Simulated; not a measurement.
# TaInSe3 (model cell, started as cubic perovskite with Ta in the octahedra), mode at Γ of 31.2i cm⁻¹, pattern of space group no. 160: energy from the parent against largest atomic shift, fitted and tested on a withheld row

System: TaInSe3 (model cell, started as cubic perovskite with Ta in the octahedra), mode at Γ of 31.2i cm⁻¹, pattern of space group no. 160, 1 In, 1 Ta and 3 Se in the cell. Cell as run: a = 5.019, b = 5.019, c = 5.019 Å, angles 90.0, 90.0, 90.0°, 5 atoms. From the study “TaInSe3 (model cell, started as cubic perovskite with Ta in the octahedra): a soft mode frozen in”.

Method: DFT PBEsol, scalar-relativistic, plane waves, PAW. Settings shared by all rows: cutoff 420 eV, 6×6×6 k-mesh, Methfessel-Paxton occupations, smearing width 0.15 eV. Of the 7 patterns followed to their end from this parent, this one ends 139 meV/atom above the lowest, R-3c. Another end point lies within 1 meV/atom; how such a difference moves with mesh and cutoff was not tested. Each path keeps the symmetry of its pattern, so a lower phase may lie along a pattern not tried. An optical mode within 15 cm⁻¹ of zero is at the mercy of small errors in the force constants, and even its sign is uncertain. Spin-orbit coupling is left out, which can matter for the heavy elements here. The starting cell was built on a prototype and not taken from a measurement, so the phase need not exist.

Results; the value marked ? is withheld:

| largest atomic shift (Å) | energy from the parent (meV/atom) |
| --- | --- |
| 0 | 0.00 |
| 0.04 | -0.09 |
| 0.08 | -0.34 |
| 0.14 | -0.95 |
| 0.22 | -1.85 |
| 0.32 | -2.26 |
| 0.45 | ? |
| 0.6 | 19.40 |

Fit the rows given and predict the energy from the parent at largest atomic shift = 0.45 Å.

**Law.** Measured from the parent, where it is zero, the energy is expanded in even powers of the amplitude, as for a mode whose two signs are alike. In symbols, E = c2 u² + c4 u⁴ + c6 u⁶, with energy from the parent in meV/atom.

**Fit.** Least squares on 6 rows gives c2 = -53.5537, c4 = 311.491 and c6 = -36.2205.

```
largest atomic shift (Å)  computed     fit  computed − fit
                    0.04     -0.09  -0.085          -0.005
                    0.08     -0.34  -0.330          -0.010
                    0.14     -0.95  -0.930          -0.020
                    0.22     -1.85  -1.866           0.016
                    0.32     -2.26  -2.257          -0.003
                     0.6     19.40  19.400           0.000
```

The quadratic term is negative, so the parent is unstable along this mode; the fit's minimum lies at u = 0.295 Å, 2.33 meV/atom down.

**Prediction.** At largest atomic shift = 0.45 Å the law predicts 1.628 meV/atom. The computed value is 1.67 meV/atom, 0.042 above the prediction. The row lies between fitted rows, so this is an interpolation. The miss is 3.7 times the rms residual of the fit, 0.012.

Wall times in the study that this comes from, which may hold more runs than are used here (PBEsol, TaInSe3, cutoff 420 eV):

| run | atoms | k-mesh | q-mesh | hardware | runs | wall time |
| --- | --- | --- | --- | --- | --- | --- |
| SCF | 5 | 4×4×4 | – | 8 threads of Arm Neoverse N1, shared host | 1 | 1.9 s |
| cell relaxation | 5 | 6×6×6 | – | 8 threads of Arm Neoverse N1, shared host | 2 | 20 to 45 s each |
| cell relaxation | 5 | 6×6×6 | – | 8 threads of Arm Neoverse N1, overloaded host | 1 | 16 s |
| DFPT phonons | 5 | 6×6×6 | 2×2×2 | 8 threads of Arm Neoverse N1, shared host | 1 | 6.8 min |
| SCF | 10 | 6×4×4 | – | 8 threads of Arm Neoverse N1, shared host | 8 | 11 to 15 s each |
| cell relaxation | 10 | 6×4×4 | – | 8 threads of Arm Neoverse N1, shared host | 1 | 94 s |
| DFPT phonons | 10 | 6×4×4 | – | 8 threads of Arm Neoverse N1, shared host | 1 | 8.1 min |
| SCF | 10 | 6×6×6 | – | 8 threads of Arm Neoverse N1, shared host | 24 | 7 to 24 s each |
| cell relaxation | 10 | 6×6×6 | – | 8 threads of Arm Neoverse N1, shared host | 3 | 1.9 to 2.3 min each |
| DFPT phonons | 10 | 6×6×6 | – | 8 threads of Arm Neoverse N1, shared host | 3 | 8.8 to 19 min each |
| SCF | 5 | 6×6×6 | – | 8 threads of Arm Neoverse N1, shared host | 16 | 2.2 to 6.4 s each |
| DFPT phonons | 5 | 6×6×6 | – | 8 threads of Arm Neoverse N1, shared host | 1 | 1.7 min |

[Logs are printed without paths, hosts, clocks, repeated set-up lines and the standing remarks that a program may print on its own settings, such as how far it seeks lower states.]

[Hosts, paths, dates, database ids (printed as entryN), source tags and the programs' standing remarks are cut or masked in the printed files.]
